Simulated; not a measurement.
# Gaps and decay in AlN/GaN stacks, part 3 of 5

Wanted: band edges and complex bands along the stacking of AlN/GaN. The crystals are AlN zinc blende(111) and GaN zinc blende(111), on a common net of side 3.164 Å (+1.7 % and -1.7 % against typed lattice constants near PBE's). Layer spacings come from each crystal relaxed along the normal on that net, and the joins take bond lengths estimated from both crystals. The stacks are then relaxed. The first steps treat the bulk crystals alone.

PBE DFT, plane waves, PAW files (the session's first sound run).

So far, gap on path (eV): step 3 (the bulk crystal and its band edges, strain 0.0169, crystal AlN zinc blende(111)) 3.18; step 5 (the bulk crystal and its band edges, strain -0.0166, crystal GaN zinc …) 1.64.

**7. Band edges of the superlattice, atomic layers of each crystal 2×4, k-mesh 12×12×4**

The band edges of this cell are searched, off the mesh as well. The next step's energy window follows from its gap.

input.yaml

```yaml
crystal:
  lattice:
    - [3.164, 0.0, 0.0]
    - [-1.582, 2.7401043776, 0.0]
    - [0.0, 0.0, 7.8168405243]
  atoms:
    - { symbol: "N", position: [0.0, 0.0, 0.003978981] }
    - { symbol: Al, position: [0.3333333333, 0.6666666667, 0.0809103655] }
    - { symbol: "N", position: [0.3333333333, 0.6666666667, 0.3238051255] }
    - { symbol: Ga, position: [0.6666666667, 0.3333333333, 0.4120227571] }
    - { symbol: "N", position: [0.6666666667, 0.3333333333, 0.663369772] }
    - { symbol: Ga, position: [0.0, 0.0, 0.7506399164] }
kpoints:
  mp_grid: { grid: [12, 12, 4] }
  band_path: { path: [VBM, CBM], npoints: 24 }
scf:
  occupations: { method: fixed }
  max_iter: 120
hamiltonian:
  xc: pbe
output:
  eigenvalues: true
  write_potential: true
  write_density: true
  volumetric_format: npy
  elf: true
```

Launch:

```sh
$ dft run input.yaml --threads 4 --pin off --max-ram 10240MiB --backend cpu --events-out ev --progress --plain --runs-dir out
```

Numbers of over 12 decimals in the logs are rounded to 6 here.

The program printed:

```text
[...]
Crystal: 6 atoms, lattice volume = 67.770 Å³
Basis set: ecut = 420 eV, 1299 PW (Γ)
Bands: 28, of which v1, the nominal top of the filled ones, is band 22 counted from 1 (21 counted from 0)
Symmetry: 6 space group operations
[...]
k-points: 69 of 576 (time reversal used)
[...]
SCF iter   1: F=—  HF=-9259.986549 eV  |F-HF|=—  |Δ(HF+E_count)|=         —  Δρ=1.36e-3  dr2=4.37e-3  ethr=1.77e-3  ⟨swp⟩=4.8  Hψ=7069  notcnv=0  defer=271
[...]
SCF iter   7: F=-9259.986082 eV  HF=-9259.986082 eV  |F-HF|=2.20e-8  |Δ(HF+E_count)|=   1.24e-7  Δρ=7.20e-6  dr2=3.32e-8  ethr=2.27e-10  ⟨swp⟩=8.4  Hψ=6960  notcnv=0
SCF 1 converged in 7 iterations: F = -9259.986082 eV  dr2 = 3.32e-8
[...]
SCF converged after 7 iterations
Free energy (F): -9259.986082 eV
[...]
Internal energy: -9259.986082 eV  (E = F + TS)
E sigma→0 (E₀):  -9259.986082 eV
Fermi energy:    8.729140 eV
[...]
--- Band table (eV; the first three rows and the last of 69) ---
  k-point 0: bands = [... 18 lower, 8.2034, 8.5325, 8.7291, 8.7291, 10.9014, 13.4949, 14.2276, 17.3431, ... 2 higher]
  k-point 1: bands = [... 18 lower, 8.2528, 8.2528, 8.6927, 8.6927, 11.4839, 13.2136, 14.2328, 17.3757, ... 2 higher]
  k-point 2: bands = [... 18 lower, 8.3096, 8.3096, 8.6475, 8.6475, 12.2724, 12.6318, 14.2349, 17.4011, ... 2 higher]
  k-point 68: bands = [... 18 lower, 5.4058, 6.3818, 6.4798, 6.5059, 14.8282, 14.8958, 15.2611, 16.1929, ... 2 higher]
```

The job ended after 6.9 s (4 threads of Intel Xeon Platinum 8488C (Sapphire Rapids), shared host; peak memory 0.4 GiB; 25 s of CPU time).

This step gave:

* gap on the k-mesh: 2.172 eV
* gap on path: 2.172 eV, by band count; negative where bands overlap

Levels at VBM (eV): -5.57, -4.91, -1.06, -1.06, -0.53, -0.53, -0.20, 0.00, 0.00, 2.17, 4.77, 5.50.

ELF in the ca plane at fractional y = 0.000, with atoms of N and Ga within 0.2 Å of it. It is the smooth field of the valence electrons, not physical close to the nuclei.

Values, 5 rows by 16 columns, each cell a mean:
```
0.63 0.78 0.40 0.07 0.07 0.11 0.12 0.09 0.06 0.13 0.21 0.12 0.08 0.18 0.58 0.71
0.67 0.58 0.22 0.21 0.42 0.47 0.30 0.19 0.14 0.30 0.47 0.41 0.25 0.16 0.27 0.52
0.30 0.23 0.15 0.36 0.60 0.60 0.35 0.20 0.18 0.40 0.62 0.61 0.34 0.11 0.09 0.20
0.79 0.71 0.28 0.14 0.28 0.35 0.26 0.16 0.12 0.23 0.36 0.29 0.21 0.18 0.39 0.67
0.41 0.75 0.43 0.06 0.03 0.06 0.07 0.06 0.04 0.12 0.20 0.08 0.08 0.16 0.61 0.63
```
Columns run along c (7.8 Å), rows up along a (3.2 Å). Atoms in or near the plane, at fractional coordinates: N at (0.00, 0.00), Ga at (0.75, 0.00).

Valence density in the ca plane at fractional y = 0.000, with atoms of N and Ga within 0.2 Å of it. It is the smooth field of the valence electrons, not physical close to the nuclei.

Ten steps, logarithmic in the rise over the least value, from '_' (0 e/Å³) to '@' (36 e/Å³), each cell a mean:
```
====::______________________..++%%##--::--==
--::..______________________..::--::......::
....________........________........______..
__________....::::....____........__________
____________..........____........__________
::....________....__________........____....
==--::______________________..--++++::..::--
++==::______________________::**@@%%==::--==
```
Columns run along c (7.8 Å), rows up along a (3.2 Å). Atoms in or near the plane, at fractional coordinates: N at (0.00, 0.00), Ga at (0.75, 0.00).

Electrostatic potential energy in the ca plane at fractional y = 0.000, with atoms of N and Ga within 0.2 Å of it. With pseudopotentials it is smooth inside the atoms' cores, unlike the true potential.

Ten even steps from '_' (-32 eV) to '@' (13 eV), each cell a mean:
```
__::%%@@@@@@@@@@@@@@@@@@@@%%**========##**__
**##@@@@@@@@@@@@@@@@@@@@@@@@%%++====**%%@@##
%%%%%%%%@@@@@@%%%%%%%%@@@@@@@@%%%%%%%%@@@@@@
%%##**##@@@@@@%%##**##%%@@@@@@@@@@@@@@@@@@@@
%%####%%@@@@@@%%####%%@@@@@@@@@@@@@@@@@@@@@@
%%%%%%@@@@@@@@@@%%%%%%@@@@@@%%##****%%@@@@@@
::++%%@@@@@@@@@@@@@@@@@@@@@@##======++%%%%--
__..##@@@@@@@@@@@@@@@@@@@@%%++========**++__
```
Columns run along c (7.8 Å; values clipped at the 3rd and 97th percentile), rows up along a (3.2 Å). Atoms in or near the plane, at fractional coordinates: N at (0.00, 0.00), Ga at (0.75, 0.00).

The searched edges give 2.17 eV, as on the mesh.

**8. Minibands and complex bands along the stacking, atomic layers of each crystal 2×4, k-mesh 12×12×4**

This step: PBE DFT, plane waves, PAW files; complex bands by layer matching along the plane's normal.

The whole cell is now the period, so open channels are minibands and Im kz is the decay through the stack.

input.yaml: that of step 7 with these lines changed.

```diff
@@ -14,3 +14,2 @@
   mp_grid: { grid: [12, 12, 4] }
-  band_path: { path: [VBM, CBM], npoints: 24 }
 scf:
@@ -22,5 +21,6 @@
   eigenvalues: true
-  write_potential: true
-  write_density: true
-  volumetric_format: npy
-  elf: true
+  transmission:
+    leads: [[0, 0]]
+    kpoints: [[0.0, 0.0], [0.5, 0.0]]
+    e_range: [-1.5, 3.67]
+    de: 0.07
```

The program printed:

```text
[...]
Crystal: 6 atoms, lattice volume = 67.770 Å³
Basis set: ecut = 420 eV, 1299 PW (Γ)
Bands: 28, of which v1, the nominal top of the filled ones, is band 22 counted from 1 (21 counted from 0)
Symmetry: 6 space group operations
[...]
k-points: 69 of 576 (time reversal used)
[...]
SCF iter   1: F=—  HF=-9259.986549 eV  |F-HF|=—  |Δ(HF+E_count)|=         —  Δρ=1.36e-3  dr2=4.37e-3  ethr=1.77e-3  ⟨swp⟩=4.8  Hψ=7069  notcnv=0  defer=271
[...]
SCF iter   7: F=-9259.986082 eV  HF=-9259.986082 eV  |F-HF|=2.20e-8  |Δ(HF+E_count)|=   1.24e-7  Δρ=7.20e-6  dr2=3.32e-8  ethr=2.27e-10  ⟨swp⟩=8.4  Hψ=6960  notcnv=0
SCF 1 converged in 7 iterations: F = -9259.986082 eV  dr2 = 3.32e-8
[...]
transmission: 10 of 20 steps passed
transmission: 20 of 20 steps passed
SCF converged after 7 iterations
Free energy (F): -9259.986082 eV
[...]
Internal energy: -9259.986082 eV  (E = F + TS)
E sigma→0 (E₀):  -9259.986082 eV
Fermi energy:    8.729140 eV
[...]
--- Band table (eV; the first three rows and the last of 69) ---
  k-point 0: bands = [... 18 lower, 8.2034, 8.5325, 8.7291, 8.7291, 10.9014, 13.4949, 14.2276, 17.3431, ... 2 higher]
  k-point 1: bands = [... 18 lower, 8.2528, 8.2528, 8.6927, 8.6927, 11.4839, 13.2136, 14.2328, 17.3757, ... 2 higher]
  k-point 2: bands = [... 18 lower, 8.3096, 8.3096, 8.6475, 8.6475, 12.2724, 12.6318, 14.2349, 17.4011, ... 2 higher]
  k-point 68: bands = [... 18 lower, 5.4058, 6.3818, 6.4798, 6.5059, 14.8282, 14.8958, 15.2611, 16.1929, ... 2 higher]
--- Transmission ---
  basis      : 73 plane waves across, 10 finite elements along
  points     : 2, as listed
  energies   : 74 from -1.500000 to 3.610000 eV about the Fermi level, 0.070000 eV apart; the leads are filled to 1.086152 eV, and channels, transmission and decay are at 1.090000 eV
  crystal 0  : N3Ga2Al1, at the sites [0, 0], period 7.8168 Å: whole cells are its period
    offset         : up to 0.0000 Å between an atom of the period and one for which it stands
    channels       : 0.000000e0 a spin
    conductance    : none, the energies end too early or step too widely for 300 K: set another output.transmission.e_range or a lower de, or, where they end at an eighth of basis.ecutwfc, a higher one
    slowest decay  : 0.1676 /Å at (0.0000, 0.0000)
```

The job ended after 5.1 s (4 threads; peak memory 0.42 GiB; 19 s of CPU time).

This step gave:

- decay constant at the filling level, zone centre: 0.1676 Å⁻¹
- decay constant at the filling level, slowest listed point: 0.1676 Å⁻¹

Lower lead, k parallel (0, 0); values up to 1.5 1/Å, a degenerate pair printed once or twice; energies at which all values exceed this have no row. The Im kz of the slowest decaying states by energy, zero at the highest filled level on the SCF mesh:

```csv
energy (eV),decay 1 (Å⁻¹),decay 2 (Å⁻¹),decay 3 (Å⁻¹),decay 4 (Å⁻¹)
-1.5000,0.669,-,-,-
-1.2200,0.439,-,-,-
-1.0100,0.243,-,-,-
-0.7300,0.298,-,-,-
-0.5200,-,-,-,-
-0.2400,0.201,-,-,-
-0.0300,0.0838,-,-,-
0.2500,0.129,0.414,1.50,-
0.5300,0.153,0.545,1.49,-
0.7400,0.163,0.608,1.48,1.49
1.0200,0.168,0.670,1.47,1.48
1.2300,0.165,0.706,1.46,1.46
1.5100,0.153,0.743,1.45,1.45
1.7200,0.135,0.765,1.43,1.45
2.0000,0.0905,0.789,1.41,1.45
2.2800,0.808,1.39,1.45,-
2.4900,0.819,1.38,1.46,-
2.7700,0.831,1.35,1.36,-
2.9800,0.838,1.31,1.34,-
3.2600,0.844,1.25,1.32,-
3.4700,0.847,1.21,1.31,-
```

Lower lead, k parallel (0, 0). Re kz of states that move upwards against energy, zero at the highest filled level on the SCF mesh:

```csv
energy (eV),channel 1 (Å⁻¹),channel 2 (Å⁻¹),channel 3 (Å⁻¹)
-1.50,-0.298,-,-
-1.29,-0.264,-,-
-1.15,-0.241,-,-
-0.94,-0.206,-,-
-0.80,-0.182,-,-
-0.59,-0.142,-,-
-0.45,-0.111,0.268,0.268
-0.24,-0.0436,-,-
-0.10,-,-,-
-0.03,-0.176,-0.176,-
0.11,-,-,-
0.25,-,-,-
0.46,-,-,-
0.60,-,-,-
0.81,-,-,-
0.95,-,-,-
1.16,-,-,-
1.30,-,-,-
1.51,-,-,-
1.65,-,-,-
1.86,-,-,-
2.00,-,-,-
2.21,0.0448,-,-
2.35,0.101,-,-
2.56,0.157,-,-
2.70,0.189,-,-
2.91,0.235,-,-
3.05,0.265,-,-
3.26,0.311,-,-
3.40,0.344,-,-
3.61,-,-,-
```

Lower lead, k parallel (0.5, 0); values up to 1.5 1/Å, a degenerate pair printed once or twice; energies at which all values exceed this have no row. Im kz of the slowest decaying states against energy, zero at the highest filled level on the SCF mesh:

```csv
energy (eV),decay 1 (Å⁻¹),decay 2 (Å⁻¹),decay 3 (Å⁻¹),decay 4 (Å⁻¹)
-1.5000,0.304,1.40,-,-
-1.2200,0.327,1.37,-,-
-1.0100,0.340,1.34,-,-
-0.7300,0.157,0.235,0.354,1.31
-0.5200,0.205,0.333,0.361,1.28
-0.2400,0.250,0.367,0.419,1.24
-0.0300,0.275,0.370,0.466,1.22
0.2500,0.302,0.371,0.516,1.18
0.5300,0.322,0.368,0.556,1.15
0.7400,0.334,0.365,0.580,1.12
1.0200,0.346,0.357,0.608,1.09
1.2300,0.349,0.353,0.625,1.06
1.5100,0.335,0.359,0.644,1.03
1.7200,0.322,0.362,0.657,0.999
2.0000,0.300,0.362,0.670,0.963
2.2800,0.271,0.360,0.681,0.927
2.4900,0.244,0.356,0.688,0.899
2.7700,0.195,0.349,0.694,0.863
2.9800,0.142,0.341,0.698,0.835
3.2600,0.328,0.702,0.798,-
3.4700,0.315,0.703,0.770,-
```

At the listed wavevectors the last open channel is at -0.03 eV and the next at +2.21 eV on the grid. At +1.09 eV, the grid energy nearest the filling level (the middle of the gap on the SCF mesh), the slowest state at the listed wavevectors decays with κ = 0.168 Å⁻¹, its amplitude falling by e over 6.0 Å.

**9. Relaxation, stack AlN 8 / GaN 8, atomic layers of each crystal 8×8**

This step: PBE DFT, plane waves, PAW files.

System of this step: AlN (8) / GaN (8). The cell holds 16 atoms: 8 N, 4 Al and 4 Ga. Its edges and angles: a = 3.164 Å, b = 3.164 Å, c = 20.770 Å, α = 85.6°, β = 94.4°, γ = 120.0°. Regions: 0: AlN, 8 atoms (4 N and 4 Al); 1: GaN, 8 atoms (4 N and 4 Ga). The structure's axis is c.

The stack is relaxed at a fixed cell, since the spacings at the joins were only estimated. The total length stays as laid.

input.yaml

```yaml
crystal:
  lattice:
    - [3.164, 0.0, 0.0]
    - [-1.582, 2.7401043776, 0.0]
    - [-1.582, 0.9133681259, 20.689943292]
  atoms:
    - { symbol: "N", position: [0.0, 0.0, 0.0] }
    - { symbol: Al, position: [0.3432942805, 0.6567057195, 0.0298828414] }
    - { symbol: "N", position: [0.3740637675, 0.6259362325, 0.1221913026] }
    - { symbol: Al, position: [0.717358048, 0.282641952, 0.152074144] }
    - { symbol: "N", position: [0.7481275351, 0.2518724649, 0.2443826052] }
    - { symbol: Al, position: [0.0914218155, -0.0914218155, 0.2742654466] }
    - { symbol: "N", position: [0.1221913026, -0.1221913026, 0.3665739078] }
    - { symbol: Al, position: [0.4654855831, 0.5345144169, 0.3964567492] }
    - { symbol: "N", position: [0.4966198885, 0.5033801115, 0.4898596656] }
    - { symbol: Ga, position: [0.8408958883, 0.1591041117, 0.5226876648] }
    - { symbol: "N", position: [0.872556121, 0.127443879, 0.617668363] }
    - { symbol: Ga, position: [0.2168321207, -0.2168321207, 0.6504963622] }
    - { symbol: "N", position: [0.2484923535, -0.2484923535, 0.7454770604] }
    - { symbol: Ga, position: [0.5927683532, 0.4072316468, 0.7783050596] }
    - { symbol: "N", position: [0.6244285859, 0.3755714141, 0.8732857578] }
    - { symbol: Ga, position: [0.9687045857, 0.0312954143, 0.906113757] }
kpoints:
  mp_grid: { grid: [12, 12, 2] }
scf:
  occupations: { method: fixed }
  max_iter: 120
hamiltonian:
  xc: pbe
output:
  eigenvalues: false
  forces: true
relax:
  f_tol: 0.02
  max_steps: 40
```

The program printed:

```text
Warning: crystal.symmetry: narrowed to the stabiliser of the k-point mesh — unitary ops 6 → 2; excluded 4 operations that carry a point of the 12×12×2 mesh (shift [0, 0, 0]) off the mesh (the run samples exactly the mesh kpoints.mp_grid names, as under crystal.symmetry.detect: false, and its converged state has the mesh's symmetry, not the crystal's; ε∞, the Born charges and the force constants of a linear response (`dielectric:` by the response, `phonons.method: dfpt`) are averaged over those of the crystal's operations that the state keeps within a tolerance, where `mesh_tensors`, `unaveraged_element` or `gamma_mean_max_change_ev_ang2` stands beside them; [rest of the remark cut]
[...]
Crystal: 16 atoms, lattice volume = 179.375 Å³
Basis set: ecut = 420 eV, 3459 PW (Γ), exchange–correlation on 48×48×288 points (8 copies of the dense FFT grid, shifted against one another)
Bands: 68, of which v1, the nominal top of the filled ones, is band 52 counted from 1 (51 counted from 0)
Symmetry: 2 space group operations
k-points: 86 of 288 (time reversal used)
[...]
SCF iter   1: F=—  HF=-20368.338935 eV  |F-HF|=—  |Δ(HF+E_count)|=         —  Δρ=1.16e-3  dr2=2.80e-2  ethr=1.77e-3  ⟨swp⟩=4.9  Hψ=19329  notcnv=0  defer=1174
[...]
SCF iter   6: F=-20368.334100 eV  HF=-20368.334099 eV  |F-HF|=2.44e-7  |Δ(HF+E_count)|=   1.97e-6  Δρ=2.37e-5  dr2=6.24e-7  ethr=7.50e-9  ⟨swp⟩=2.1  Hψ=19595  notcnv=0
SCF 1 converged in 6 iterations: F = -20368.334100 eV  dr2 = 6.24e-7
[...]
relax step   1: F+E_penalty+E_count = -20368.33409969 eV  Δ(F+E_penalty+E_count) = +0.000e0 eV  max|allowed force component| = 6.017e-1 eV/Å  Δτ_max = 0.0000 Å  (6 SCF iters, dr2 threshold 1.00e-5 eV, accepted)
[...]
SCF iter   4: F=-20368.348217 eV  HF=-20368.348226 eV  |F-HF|=9.02e-6  |Δ(HF+E_count)|=   9.77e-6  Δρ=8.07e-5  dr2=1.53e-5  ethr=2.18e-8  ⟨swp⟩=4.0  Hψ=18806  notcnv=0
SCF 2 converged in 4 iterations: F = -20368.348217 eV  dr2 = 1.53e-5
relax step   2: F+E_penalty+E_count = -20368.34821699 eV  Δ(F+E_penalty+E_count) = -1.412e-2 eV  max|allowed force component| = 2.853e-1 eV/Å  Δτ_max = 0.0137 Å  (4 SCF iters, dr2 threshold 2.26e-5 eV, accepted)
SCF iter   1: F=—  HF=-20368.353908 eV  |F-HF|=—  |Δ(HF+E_count)|=         —  Δρ=1.48e-3  dr2=4.56e-3  ethr=3.33e-5  ⟨swp⟩=3.2  Hψ=11478  notcnv=0  defer=688
[...]
SCF iter   5: F=-20368.352769 eV  HF=-20368.352771 eV  |F-HF|=2.00e-6  |Δ(HF+E_count)|=   1.17e-6  Δρ=3.15e-5  dr2=1.82e-6  ethr=4.89e-9  ⟨swp⟩=4.0  Hψ=18825  notcnv=0
SCF 3 converged in 5 iterations: F = -20368.352769 eV  dr2 = 1.82e-6
[...]
relax step   3: F+E_penalty+E_count = -20368.35276870 eV  Δ(F+E_penalty+E_count) = -4.552e-3 eV  max|allowed force component| = 1.853e-2 eV/Å  Δτ_max = 0.0122 Å  (5 SCF iters, dr2 threshold 5.09e-6 eV, accepted)
[...]
SCF iter   4: F=-20368.352770 eV  HF=-20368.352770 eV  |F-HF|=2.04e-8  |Δ(HF+E_count)|=   1.84e-8  Δρ=3.34e-6  dr2=2.18e-8  ethr=9.62e-11  ⟨swp⟩=4.0  Hψ=17465  notcnv=0
SCF 4 converged in 4 iterations: F = -20368.352770 eV  dr2 = 2.18e-8
relax step   4: F+E_penalty+E_count = -20368.35277008 eV  Δ(F+E_penalty+E_count) = -1.378e-6 eV  max|allowed force component| = 1.898e-2 eV/Å  Δτ_max = 0.0000 Å  (4 SCF iters, accepted)
SCF converged after 4 iterations
Free energy (F): -20368.352770 eV
[...]
Internal energy: -20368.352770 eV  (E = F + TS)
E sigma→0 (E₀):  -20368.352770 eV
Fermi energy:    8.427327 eV
[...]
--- Forces (eV/Å), atoms counted from 1 ---
  atom   1  N      0.00000060    -0.00000035     0.00886792
  atom   2  Al     0.00000039    -0.00000022     0.00265415
  atom   3  N     -0.00000016     0.00000009    -0.00069157
  atom   4  Al     0.00000074    -0.00000043    -0.00108503
  atom   5  N     -0.00000139     0.00000080    -0.00070387
  atom   6  Al     0.00000077    -0.00000045     0.00786312
  atom   7  N     -0.00000163     0.00000094     0.00473321
  atom   8  Al     0.00000094    -0.00000054    -0.01898329
  atom   9  N     -0.00000103     0.00000059     0.01222051
  atom  10  Ga    -0.00000078     0.00000045    -0.00026272
  atom  11  N     -0.00000003     0.00000002     0.00018065
  atom  12  Ga    -0.00000012     0.00000007     0.00034101
  atom  13  N      0.00000048    -0.00000028    -0.00122221
  atom  14  Ga    -0.00000112     0.00000064    -0.00992642
  atom  15  N      0.00000059    -0.00000034     0.00014480
  atom  16  Ga    -0.00000136     0.00000079    -0.00413293
  max |Σ_I F_I| component: 3.11e-6 eV/Å
--- Relaxed structure (4 steps of the walk, 4 accepted, 0 SCFs on fresh bases) ---
  F+E_penalty+E_count = -20368.35277008 eV   max|allowed force component| = 1.898e-2 eV/Å
  atoms:
    - { symbol: N, position: [0.000414878, -0.000414878, 0.00125028] }
    - { symbol: Al, position: [0.343484, 0.656516, 0.030456] }
    - { symbol: N, position: [0.374246, 0.625754, 0.122742] }
    - { symbol: Al, position: [0.717580, 0.282420, 0.152743] }
    - { symbol: N, position: [0.748326, 0.251674, 0.244977] }
    - { symbol: Al, position: [0.091659, -0.091659, 0.274978] }
    - { symbol: N, position: [0.122416, -0.122416, 0.367245] }
    - { symbol: Al, position: [0.465683, 0.534317, 0.397046] }
    - { symbol: N, position: [0.496252, 0.503748, 0.488752] }
    - { symbol: Ga, position: [0.840678, 0.159322, 0.522028] }
    - { symbol: N, position: [0.872352, 0.127648, 0.617054] }
    - { symbol: Ga, position: [0.216587, -0.216587, 0.649759] }
    - { symbol: N, position: [0.248291, -0.248291, 0.744873] }
    - { symbol: Ga, position: [0.592531, 0.407469, 0.777592] }
    - { symbol: N, position: [0.624215, 0.375785, 0.872647] }
    - { symbol: Ga, position: [0.968525, 0.031475, 0.905577] }
[...]
```

The job ended after 53 s (4 threads; peak memory 1 GiB; 3.4 min of CPU time).

The steps of the relaxation:

```csv
step,energy less that of the first step (eV),largest force component (eV/Å)
1,0.0000,0.6017
2,-0.0141,0.2853
3,-0.0187,0.0185
4,-0.0187,0.0190
```

The atoms that moved most (Å):

```csv
atom,dx,dy,dz,length
N1,0.000,0.000,0.026,0.026
N9,0.000,0.000,-0.023,0.023
Ga12,0.000,0.000,-0.015,0.015
Ga14,0.000,0.000,-0.015,0.015
Al6,0.000,0.000,0.015,0.015
N7,0.000,0.000,0.014,0.014
Al4,0.000,0.000,0.014,0.014
Ga10,0.000,0.000,-0.014,0.014
```

Final coordinates:

```xyz
16
Lattice="3.1640 0.0000 0.0000 -1.5820 2.7401 0.0000 -1.5820 0.9134 20.6899" Properties=species:S:1:pos:R:3 pbc="T T T"
N     0.0000    0.0000    0.0259
Al    0.0000    1.8267    0.6301
N     0.0000    1.8267    2.5395
Al    1.5820    0.9134    3.1602
N     1.5820    0.9134    5.0686
Al    0.0000    0.0000    5.6893
N     0.0000    0.0000    7.5983
Al    0.0000    1.8267    8.2149
N     0.0000    1.8267   10.1123
Ga    1.5820    0.9134   10.8007
N     1.5820    0.9134   12.7668
Ga    0.0000    0.0000   13.4435
N     0.0000    0.0000   15.4114
Ga    0.0000    1.8267   16.0883
N     0.0000    1.8267   18.0550
Ga    1.5820    0.9134   18.7363
```

Numbers from this step:

```yaml
free_energy: -20368.3528 eV
fermi_energy: 8.427 eV
```

The largest force component on a free atom ends at 0.019 eV/Å.

(Continued in part 4 of 5.)

[Logs are printed without paths, hosts, clocks, repeated set-up lines and the standing remarks that a program may print on its own settings, such as how far it seeks lower states.]

[Hosts, paths, dates, database ids (printed as entryN), source tags and the programs' standing remarks are cut or masked in the printed files.]
